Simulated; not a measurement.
# B on Rh(100): change of the work function, part 5 of 5

Aim: the work function of Rh(100) at several coverages of B (bridge site), and the dipole that each adsorbate carries.

Plane-wave DFT, RPBE, built-in PAW (the session's first sound run).

So far, work function, upper face (eV): step 2 (the clean slab) 4.90; step 6 (adsorbate added, k-mesh 11×11×1, coverage 1 ML) 4.78; step 8 (the slab at 0.25 ML, atoms frozen) 5.23; step 9 (the substrate of the 0.25 ML cell alone) 4.89; step 10 (the adsorbate layer of the 0.25 ML cell alone) 3.97.

**12. The same run with other settings: basis.ecutwfc = "800 eV" and hamiltonian.xc = "pbesol"**

This step: plane-wave DFT, RPBE, built-in PAW, but for the change named below.

System of this step: BRh4 (B/Rh(100)). The cell holds 5 atoms: 4 Rh and 1 B. Cell: a = 2.687 Å, b = 2.687 Å, c = 25.570 Å, α = 90.0°, β = 90.0°, γ = 90.0°. Vacuum lies along c.

A run with a changed input: it repeats the earlier run at 1 ML with basis.ecutwfc to 800 eV and hamiltonian.xc from rpbe to pbesol.

The input, input.yaml:

```yaml
crystal:
  lattice:
    - [2.6870057685, 0.0, 0.0]
    - [0.0, 2.6870057685, 0.0]
    - [0.0, 0.0, 25.5700982529]
  atoms:
    - { symbol: Rh, position: [0.5, 0.5, 0.3519736182] }
    - { symbol: Rh, position: [0.0, 0.0, 0.4262791599] }
    - { symbol: Rh, position: [0.5, 0.5, 0.5029707461] }
    - { symbol: Rh, position: [0.0, 0.0, 0.5769548638] }
    - { symbol: B, position: [0.5, 0.0, 0.6480263818] }
kpoints:
  mp_grid: { grid: [11, 11, 1] }
hamiltonian:
  xc: pbesol
scf:
  occupations: { method: fermi_dirac, width: 0.1 }
  convergence: { dr2_threshold: 1.0e-08 }
efield:
  axis: 3
  dipole_correction: true
  ramp_position: 0.97
  ramp_width: 0.06
relax:
  f_tol: 0.02
  max_steps: 60
  constraints: [{ sites: [0, 1] }]
output:
  bader: true
  write_potential: true
  write_density: true
  volumetric_format: npy
basis:
  ecutwfc: "800 eV"
```

Command:

```
> dft run input.yaml --threads 4 --pin off --max-ram 12288MiB --backend cpu --events-out ev --progress --plain --runs-dir out
```

Numbers of over 12 decimals in the logs are rounded to 6 here.

Log:

```text
[...]
Crystal: 5 atoms, lattice volume = 184.616 Å³
Basis set: ecut = 800 eV, 9469 PW (Γ), exchange–correlation on 50×50×480 points (8 copies of the dense FFT grid, shifted against one another)
Bands: 43, of which v1, the nominal top of the filled ones, is band 36 counted from 1 (35 counted from 0)
Symmetry: 4 space group operations
[...]
k-points: 36 of 121
[...]
SCF iter   1: F=—  HF=-25503.492110 eV  |F-HF|=—  |Δ(HF+E_count)|=         —  Δρ=1.21e-2  dr2=1.56e0  ethr=1.77e-3  p=-0.017 e·Å  D=-1.68e-2 V/Å  ΔV_dip=0.43 eV  dr2_dipole=2.99e-1  V_vac-E_F(+/−)=5.18/4.75 eV  ⟨swp⟩=8.6  Hψ=7491  notcnv=0
[...]
SCF iter  11: F=-25503.423646 eV  HF=-25503.423646 eV  |F-HF|=5.78e-10  |Δ(HF+E_count)|=   8.77e-9  Δρ=6.74e-7  dr2=1.24e-9  ethr=1.41e-11  p=-0.027 e·Å  D=-2.64e-2 V/Å  ΔV_dip=0.67 eV  dr2_dipole=1.02e-15  V_vac-E_F(+/−)=5.86/5.19 eV  ⟨swp⟩=9.5  Hψ=10460  notcnv=0
SCF 1 converged in 11 iterations: F = -25503.423646 eV  dr2 = 1.24e-9
[...]
relax step   1: F+E_penalty+E_count = -25503.42364631 eV  Δ(F+E_penalty+E_count) = +0.000e0 eV  max|allowed force component| = 2.194e0 eV/Å  Δτ_max = 0.0000 Å  (11 SCF iters, accepted)
[...]
SCF iter  11: F=-25503.844841 eV  HF=-25503.844841 eV  |F-HF|=5.93e-9  |Δ(HF+E_count)|=   2.21e-8  Δρ=1.20e-6  dr2=6.51e-9  ethr=5.08e-12  p=-0.015 e·Å  D=-1.47e-2 V/Å  ΔV_dip=0.38 eV  dr2_dipole=5.39e-10  V_vac-E_F(+/−)=5.52/5.14 eV  ⟨swp⟩=8.9  Hψ=12390  notcnv=0
SCF 2 converged in 11 iterations: F = -25503.844841 eV  dr2 = 6.51e-9
[...]
relax step   2: F+E_penalty+E_count = -25503.84484111 eV  Δ(F+E_penalty+E_count) = -4.212e-1 eV  max|allowed force component| = 1.654e0 eV/Å  Δτ_max = 0.1944 Å  (11 SCF iters, accepted)
[...]
SCF iter  12: F=-25504.050690 eV  HF=-25504.050690 eV  |F-HF|=1.30e-9  |Δ(HF+E_count)|=   5.36e-9  Δρ=1.08e-6  dr2=3.45e-9  ethr=1.41e-11  p=0.018 e·Å  D=1.73e-2 V/Å  ΔV_dip=-0.44 eV  dr2_dipole=1.39e-10  V_vac-E_F(+/−)=4.67/5.12 eV  ⟨swp⟩=10.2  Hψ=11739  notcnv=0
SCF 3 converged in 12 iterations: F = -25504.050690 eV  dr2 = 3.45e-9
relax step   3: F+E_penalty+E_count = -25504.05069047 eV  Δ(F+E_penalty+E_count) = -2.058e-1 eV  max|allowed force component| = 7.943e-1 eV/Å  Δτ_max = 0.1926 Å  (12 SCF iters, accepted)
[...]
relax step   4: F+E_penalty+E_count = -25504.06328839 eV  Δ(F+E_penalty+E_count) = -1.260e-2 eV  max|allowed force component| = 2.927e-1 eV/Å  Δτ_max = 0.1932 Å  (10 SCF iters, accepted)
[...]
SCF iter  11: F=-25504.083646 eV  HF=-25504.083646 eV  |F-HF|=6.04e-10  |Δ(HF+E_count)|=  1.46e-11  Δρ=4.99e-7  dr2=1.03e-9  ethr=1.41e-11  p=0.011 e·Å  D=1.06e-2 V/Å  ΔV_dip=-0.27 eV  dr2_dipole=1.82e-10  V_vac-E_F(+/−)=4.83/5.10 eV  ⟨swp⟩=8.4  Hψ=11467  notcnv=0
SCF 5 converged in 11 iterations: F = -25504.083646 eV  dr2 = 1.03e-9
relax step   5: F+E_penalty+E_count = -25504.08364635 eV  Δ(F+E_penalty+E_count) = -2.036e-2 eV  max|allowed force component| = 1.686e-2 eV/Å  Δτ_max = 0.0864 Å  (11 SCF iters, accepted)
[...]
SCF converged after 11 iterations
Free energy (F): -25504.083646 eV
[...]
Internal energy: -25503.885220 eV  (E = F + TS)
E sigma→0 (E₀):  -25503.984433 eV
Entropy (-TS):   -0.198427 eV (-39.685 meV/atom)
Fermi energy:    3.757982 eV
Dipole field:    D = 0.010599 V/Å  (p = 0.010813 e·Å, saw-weighted, corrected)
Work function:   Φ+ = 4.8311 eV   Φ− = 5.1022 eV
[...]
--- Forces (eV/Å), atoms counted from 1 ---
  atom   1  Rh     0.00000000     0.00000000     0.67832443
  atom   2  Rh     0.00000000     0.00000000    -0.71943953
  atom   3  Rh     0.00000000     0.00000000     0.01604579
  atom   4  Rh     0.00000000     0.00000000     0.01686074
  atom   5  B      0.00000000     0.00000000     0.00821526
  max |Σ_I F_I| component: 6.68e-6 eV/Å
--- Band table (eV; the first three rows and the last of 36) ---
  k-point 0: bands = [... 32 lower, 2.9103, 2.9924, 3.0993, 3.4736, 3.9486, 4.3164, 4.3641, 4.3756, ... 3 higher]
  k-point 1: bands = [... 32 lower, 2.6656, 3.0077, 3.3499, 3.5235, 3.6673, 3.9128, 4.2354, 4.4460, ... 3 higher]
  k-point 2: bands = [... 32 lower, 2.8291, 2.8527, 2.9768, 3.2209, 3.4906, 4.0455, 4.2685, 4.5004, ... 3 higher]
  k-point 35: bands = [... 32 lower, 4.2796, 4.4613, 4.6638, 4.6991, 5.1167, 5.4356, 6.5086, 6.7966, ... 3 higher]
--- Relaxed structure (5 steps of the walk, 5 accepted, 0 SCFs on fresh bases) ---
  F+E_penalty+E_count = -25504.08364635 eV   max|allowed force component| = 1.686e-2 eV/Å
  atoms:
    - { symbol: Rh, position: [0.5, 0.5, 0.351974] }
    - { symbol: Rh, position: [0.0, 0.0, 0.426279] }
    - { symbol: Rh, position: [0.5, 0.5, 0.497917] }
    - { symbol: Rh, position: [0.0, 0.0, 0.576794] }
    - { symbol: B, position: [0.5, 0.0, 0.630799] }
--- Bader charges: 5 sites ---
  site symbol  charge [e]  shift [e]
     0     Rh     -0.0498     0.0001
     1     Rh      0.0598     0.0001
     2     Rh     -0.0388     0.0001
     3     Rh     -0.3836     0.0078
     4      B      0.4124     0.0078
  estimated error of the sums over rays = 5.1e-4 e
```

The job ended after 2 min (4 threads of Arm Neoverse V1, shared host; peak memory 1.1 GiB).

Step by step:

| step | energy less that of the first step (eV) | largest force component (eV/Å) |
| --- | --- | --- |
| 1 | 0.0000 | 2.1940 |
| 2 | -0.4212 | 1.6537 |
| 3 | -0.6270 | 0.7943 |
| 4 | -0.6396 | 0.2927 |
| 5 | -0.6600 | 0.0169 |

Forces are held to the 4 operations that the run works with; a distortion that breaks them can't arise in this run.

The atoms that moved most (Å):

```csv
atom,dx,dy,dz,length
B5,0.000,0.000,-0.440,0.440
Rh3,0.000,0.000,-0.129,0.129
```

The relaxed structure:

```cif
data_structure
_symmetry_space_group_name_H-M 'P 1'
_symmetry_Int_Tables_number 1
_cell_length_a 2.6870
_cell_length_b 2.6870
_cell_length_c 25.5701
_cell_angle_alpha 90.000
_cell_angle_beta 90.000
_cell_angle_gamma 90.000
_cell_volume 184.62
loop_
_atom_site_label
_atom_site_type_symbol
_atom_site_fract_x
_atom_site_fract_y
_atom_site_fract_z
_atom_site_occupancy
Rh1 Rh 0.50000 0.50000 0.35197 1
Rh2 Rh 0.00000 0.00000 0.42628 1
Rh3 Rh 0.50000 0.50000 0.49792 1
Rh4 Rh 0.00000 0.00000 0.57679 1
B5 B 0.50000 0.00000 0.63080 1
```

This step gave:

- energy at zero smearing: -25503.9844 eV
- work function, upper face: 4.831 eV
- work function, lower face: 5.102 eV
- dipole along the normal: 0.01081 e·Å
- step between the vacuum levels: -0.2710 eV

```
                      quantity  this run  earlier run  difference
work function, upper face (eV)     4.831        4.778       0.053
work function, lower face (eV)     5.102        4.813        0.29
 dipole along the normal (e·Å)   0.01081     0.001402      0.0094
```

What moves beyond 0.01 in its unit (for the dipole 0.5 % and 5e-5 e·Å): dipole along the normal (+0.00941 e·Å), work function, lower face (+0.289 eV) and work function, upper face (+0.0528 eV).

**13. Varying the input**

System of this step: Rh(100). The cell holds 4 atoms: 4 Rh. Its edges and angles: a = 2.687 Å, b = 2.687 Å, c = 23.700 Å, α = 90.0°, β = 90.0°, γ = 90.0°. Vacuum lies along c.

Another changed input: it repeats the earlier run at 0 ML with kpoints.mp_grid.grid from [11, 11, 1] to [14, 14, 1], hamiltonian.xc from rpbe to r2scan and magnetization to spin_polarized: true.

input.yaml, the sections that differ from step 12:

```yaml
crystal:
  lattice:
    - [2.6870057685, 0.0, 0.0]
    - [0.0, 2.6870057685, 0.0]
    - [0.0, 0.0, 23.7]
  atoms:
    - { symbol: Rh, position: [0.5, 0.5, 0.3797468354], spin: 0.2 }
    - { symbol: Rh, position: [0.0, 0.0, 0.4599156118], spin: 0.2 }
    - { symbol: Rh, position: [0.5, 0.5, 0.5400843882], spin: 0.2 }
    - { symbol: Rh, position: [0.0, 0.0, 0.6202531646], spin: 0.2 }
kpoints:
  mp_grid: { grid: [14, 14, 1] }
hamiltonian:
  xc: r2scan
output:
  write_potential: true
  write_density: true
  volumetric_format: npy
magnetization:
  spin_polarized: true
# scf, efield, relax: as in step 12
# basis: removed
```

Log:

```text
[...]
Crystal: 4 atoms, lattice volume = 171.114 Å³
Basis set: ecut = 500 eV, 4283 PW (Γ), exchange–correlation on 80×80×720 points (64 copies of the dense FFT grid, shifted against one another)
Bands: 42, of which v1, the nominal top of the filled ones, is band 34 counted from 1 (33 counted from 0)
Symmetry: 8 space group operations
k-points: 36 of 196
[...]
Starting moments: Σ|m| = 0.8 μB on 4 of 4 sites
[...]
SCF iter   1: F=—  HF=-25660.699220 eV  |F-HF|=—  |Δ(HF+E_count)|=         —  Δρ=2.55e-2 (↑2.55e-2 ↓2.55e-2)  dr2=5.48e0  dr2_τ=3.12e-2  dr2_m=3.80e-3  M=0.661 μB ∫|m|=0.666 μB  β_m=1.00  ethr=3.10e-3  p=0.000 e·Å  D=6.19e-14 V/Å  ΔV_dip=-0.00 eV  dr2_dipole=4.51e-8  V_vac-E_F(+/−)=6.12/6.12 eV  ⟨swp⟩=9.0  Hψ=14049  notcnv=0  defer=8
[...]
spin=Collinear: LDOS preconditioning applied to the charge; magnetization (m = ρ↑ − ρ↓) channel mixes plain (no charge-response kernel on spin).
SCF iter   2: F=—  HF=-25658.695732 eV  |F-HF|=—  |Δ(HF+E_count)|=    2.00e0  Δρ=1.09e-2 (↑1.06e-2 ↓1.09e-2)  dr2=7.36e-1  dr2_τ=1.93e-2  dr2_m=5.17e-4  M=0.653 μB ∫|m|=0.680 μB  β_m=1.00  ethr=3.10e-3  p=0.000 e·Å  D=1.20e-5 V/Å  ΔV_dip=-0.00 eV  dr2_dipole=4.80e-9  V_vac-E_F(+/−)=5.79/5.79 eV  ⟨swp⟩=2.1  Hψ=5426  notcnv=0  defer=35  κ⁻¹=1.0e0(r=1)
[...]
SCF iter  20: F=-25658.736880 eV  HF=-25658.736880 eV  |F-HF|=1.09e-9  |Δ(HF+E_count)|=   4.10e-9  Δρ=5.90e-7 (↑5.90e-7 ↓3.68e-7)  dr2=6.98e-10  dr2_τ=3.12e-11  dr2_m=2.28e-10  M=1.423 μB ∫|m|=1.518 μB  ethr=1.28e-12  p=0.000 e·Å  D=4.98e-11 V/Å  ΔV_dip=-0.00 eV  dr2_dipole=1.85e-16  V_vac-E_F(+/−)=5.05/5.05 eV  ⟨swp⟩=6.5  Hψ=20125  notcnv=0
SCF 1 converged in 20 iterations: F = -25658.736880 eV  dr2 = 6.98e-10
[...]
relax step   1: F+E_penalty+E_count = -25658.73688022 eV  Δ(F+E_penalty+E_count) = +0.000e0 eV  max|allowed force component| = 4.510e-1 eV/Å  Δτ_max = 0.0000 Å  (20 SCF iters, accepted)
[...]
Starting moments: Σ|m| = 0.8 μB on 4 of 4 sites; this step starts from the density that it was given
[...]
SCF iter  20: F=-25658.750424 eV  HF=-25658.750424 eV  |F-HF|=2.33e-10  |Δ(HF+E_count)|=   2.91e-9  Δρ=4.54e-7 (↑3.83e-7 ↓4.54e-7)  dr2=5.31e-10  dr2_τ=2.22e-11  dr2_m=2.32e-10  M=1.244 μB ∫|m|=1.325 μB  ethr=1.00e-12  p=-0.001 e·Å  D=-5.65e-4 V/Å  ΔV_dip=0.01 eV  dr2_dipole=1.49e-10  V_vac-E_F(+/−)=5.07/5.06 eV  ⟨swp⟩=9.0  Hψ=18988  notcnv=0
SCF 2 converged in 20 iterations: F = -25658.750424 eV  dr2 = 5.31e-10
[...]
relax step   2: F+E_penalty+E_count = -25658.75042432 eV  Δ(F+E_penalty+E_count) = -1.354e-2 eV  max|allowed force component| = 1.595e-1 eV/Å  Δτ_max = 0.0995 Å  (20 SCF iters, accepted)
SCF iter   1: F=—  HF=-25658.644219 eV  |F-HF|=—  |Δ(HF+E_count)|=         —  Δρ=1.73e-3 (↑1.73e-3 ↓1.52e-3)  dr2=2.20e-2  dr2_τ=5.74e-2  dr2_m=1.49e-4  M=1.251 μB ∫|m|=1.333 μB  β_m=1.00  ethr=1.17e-3  p=-0.001 e·Å  D=-5.65e-4 V/Å  ΔV_dip=0.01 eV  dr2_dipole=6.57e-3  V_vac-E_F(+/−)=5.10/5.09 eV  ⟨swp⟩=4.1  Hψ=5471  notcnv=0  defer=38
[...]
SCF iter  18: F=-25658.753134 eV  HF=-25658.753134 eV  |F-HF|=2.14e-9  |Δ(HF+E_count)|=   8.94e-9  Δρ=6.30e-7 (↑6.30e-7 ↓5.81e-7)  dr2=2.80e-9  dr2_τ=4.73e-11  dr2_m=4.34e-10  M=1.298 μB ∫|m|=1.383 μB  ethr=1.00e-12  p=-0.000 e·Å  D=-5.12e-4 V/Å  ΔV_dip=0.01 eV  dr2_dipole=8.21e-10  V_vac-E_F(+/−)=5.07/5.06 eV  ⟨swp⟩=9.0  Hψ=19214  notcnv=0
SCF 3 converged in 18 iterations: F = -25658.753134 eV  dr2 = 2.80e-9
relax step   3: F+E_penalty+E_count = -25658.75313422 eV  Δ(F+E_penalty+E_count) = -2.710e-3 eV  max|allowed force component| = 4.876e-3 eV/Å  Δτ_max = 0.0340 Å  (18 SCF iters, accepted)
[...]
SCF iter   1: F=—  HF=-25658.753134 eV  |F-HF|=—  |Δ(HF+E_count)|=         —  Δρ=3.06e-7 (↑3.06e-7 ↓2.97e-7)  dr2=1.66e-10  dr2_τ=1.07e-11  dr2_m=7.95e-11  M=1.298 μB ∫|m|=1.383 μB  β_m=1.00  ethr=1.00e-12  p=-0.000 e·Å  D=-5.12e-4 V/Å  ΔV_dip=0.01 eV  dr2_dipole=1.97e-11  V_vac-E_F(+/−)=5.07/5.06 eV  ⟨swp⟩=2.0  Hψ=12267  notcnv=0
efield: sawtooth ramp at fractional position 0.9700 (kept from the solve that this one continues, or follows in the run), width 0.0600; the density the first Hamiltonian is built on has a dipole p = -0.000 e·Å; the dipole correction subtracts the counter field D = -5.12e-4 V/Å, which shifts the + side's vacuum level by +0.01 eV against the − side's; the planar-averaged density in the ramp window peaks in size at 2.1e-5 e/Å³
[...]
SCF iter   3: F=-25658.753134 eV  HF=-25658.753134 eV  |F-HF|=1.12e-9  |Δ(HF+E_count)|=  1.42e-10  Δρ=3.50e-7 (↑3.50e-7 ↓3.17e-7)  dr2=1.18e-9  dr2_τ=1.35e-11  dr2_m=1.14e-10  M=1.298 μB ∫|m|=1.383 μB  ethr=1.00e-12  p=-0.000 e·Å  D=-5.12e-4 V/Å  ΔV_dip=0.01 eV  dr2_dipole=3.30e-10  V_vac-E_F(+/−)=5.07/5.06 eV  ⟨swp⟩=5.2  Hψ=14828  notcnv=0
SCF 4 converged in 3 iterations: F = -25658.753134 eV  dr2 = 1.18e-9
[...]
an SCF from antiferromagnetic starting moments (-0.65, 0.20, 0.20, 0.37 Bohr magnetons, atom by atom) was not made, so that it is not known whether that order lies lower: the deck asks for what bars it, or types moments that do (magnetization.spin_polarized, in the input reference, names some of the keys), or the run goes by scf.lower_state_search: light, the default, which as a rule tries one only behind a close tha [...]
SCF converged after 3 iterations
Stability not checked: this state was not tested for a lower state beside it, because the mixer in use, unlike msr1, does not test its closes by its own steps (another_mixer; see scf.mixing.algorithm and scf.lower_state_search)
[...]
Magnetization: 1.2985 μB (34.6492 up, 33.3508 down)
Absolute magnetization: 1.3834 μB (∫|ρ↑−ρ↓|, with the PAW one-centre terms)
[...]
Per-site moments (μB) at R_I (Å): [(0.630266, 1.108390), (0.180255, 1.108390), (0.102508, 1.088510), (0.361728, 1.088510)]
Free energy (F): -25658.753134 eV
[...]
Internal energy: -25658.542722 eV  (E = F + TS)
E sigma→0 (E₀):  -25658.647928 eV
Entropy (-TS):   -0.210412 eV (-52.603 meV/atom)
Fermi energy:    3.710582 eV
Dipole field:    D = -0.000485 V/Å  (p = -0.000459 e·Å, saw-weighted, corrected)
Work function:   Φ+ = 5.0693 eV   Φ− = 5.0578 eV
[...]
--- Forces (eV/Å), atoms counted from 1 ---
  atom   1  Rh     0.00000000     0.00000000     0.42407630
  atom   2  Rh    -0.00000000     0.00000000    -0.42628008
  atom   3  Rh    -0.00000000     0.00000000     0.00487621
  atom   4  Rh    -0.00000000     0.00000000    -0.00268366
  max |Σ_I F_I| component: 1.12e-5 eV/Å
--- Band table (eV; the first three rows and the last of 72) ---
  k-point 0 ↑: bands = [... 30 lower, 2.4880, 2.6838, 3.1967, 3.2940, 3.2940, 3.7995, 4.1168, 4.3742, ... 4 higher]
  k-point 1 ↑: bands = [... 30 lower, 2.6706, 2.7862, 2.8931, 2.9793, 3.4938, 3.6907, 3.9592, 4.0510, ... 4 higher]
  k-point 2 ↑: bands = [... 30 lower, 2.4847, 2.6229, 2.6289, 2.7496, 3.4468, 3.5343, 3.7775, 4.0058, ... 4 higher]
  k-point 35 ↓: bands = [... 30 lower, 4.1679, 4.2047, 4.7399, 4.8801, 5.3611, 5.4772, 8.5911, 8.5911, ... 4 higher]
--- Relaxed structure (3 steps of the walk, 3 accepted, 0 SCFs on fresh bases) ---
  F+E_penalty+E_count = -25658.75313422 eV   max|allowed force component| = 4.876e-3 eV/Å
  atoms:
    - { symbol: Rh, position: [0.500000, 0.500000, 0.3797468354] }
    - { symbol: Rh, position: [0.0, 0.0, 0.4599156118] }
    - { symbol: Rh, position: [0.500000, 0.500000, 0.540224] }
    - { symbol: Rh, position: [0, 0.0, 0.617490] }
```

Run time: 3.1 min. Hardware: 4 threads; peak memory 1.2 GiB.

Step by step:

```
step  energy less that of the first step (eV)  largest force component (eV/Å)
   1                                   0.0000                          0.4510
   2                                  -0.0135                          0.1595
   3                                  -0.0163                          0.0049
```

Forces are held to the 8 operations that the run works with; a distortion that breaks them can't arise in this run.

The atoms that moved most (Å):

```
atom     dx     dy      dz  length
 Rh4  0.000  0.000  -0.065   0.065
```

Final coordinates:

```
Rh
1.0
     2.68701    0.00000    0.00000
     0.00000    2.68701    0.00000
     0.00000    0.00000   23.70000
Rh
4
Direct
  0.50000 0.50000 0.37975
  0.00000 0.00000 0.45992
  0.50000 0.50000 0.54022
  0.00000 0.00000 0.61749
```

Numbers from this step:

```
energy at zero smearing   : -25658.6479 eV
total moment              : 1.298 μB
site moments              : 0.6303, 0.1803, 0.1025, 0.3617 μB
work function, upper face : 5.069 eV
dipole along the normal   : -4.59e-4 e·Å
```

Site moment by atom:

| atom | site moment (μB) |
| --- | --- |
| Rh1 | 0.630 |
| Rh2 | 0.180 |
| Rh3 | 0.103 |
| Rh4 | 0.362 |

```csv
quantity,this run,earlier run,difference
"work function, upper face (eV)",5.069,4.902,0.17
dipole along the normal (e·Å),-4.59e-4,4.38e-5,-5.0e-4
total moment (μB),1.298,0,1.3
```

What moves beyond 0.01 in its unit (for the dipole 0.5 % and 5e-5 e·Å): total moment (+1.3 μB), work function, upper face (+0.167 eV) and dipole along the normal (-0.000503 e·Å).

**14. What came out**

```yaml
work_function_of_the_clean_face: 4.90 eV
work_function_at_0p11_ml: 5.06 eV
work_function_at_0p25_ml: 5.23 eV
work_function_at_0p5_ml: 5.18 eV
work_function_at_1_ml: 4.78 eV
dipole_per_adsorbate_at_0p11_ml_positive_end_outwards: -0.26 D
step_of_the_potential_from_the_moved_charge_at_0p25_ml_upper_less_lower_side_atoms_held: 0.328 eV
```

What this shows: B raises the work function of Rh(100) at the lowest coverage, by 0.15 eV: the adsorbate layer has its negative end outwards. The slab has 4 layers, at the tabulated experimental lattice constant, one starting site was run, and quantum-size effects of a slab this thin can reach one or two tenths of an eV.

[Logs are printed without paths, hosts, clocks, repeated set-up lines and the standing remarks that a program may print on its own settings, such as how far it seeks lower states.]

[Hosts, paths, dates, database ids (printed as entryN), source tags and the programs' standing remarks are cut or masked in the printed files.]

[Maps of the electrostatic potential energy from the program leave out the sawtooth potential of an applied field or a dipole correction, so their vacuum need not be flat; planar profiles and work functions include it.]
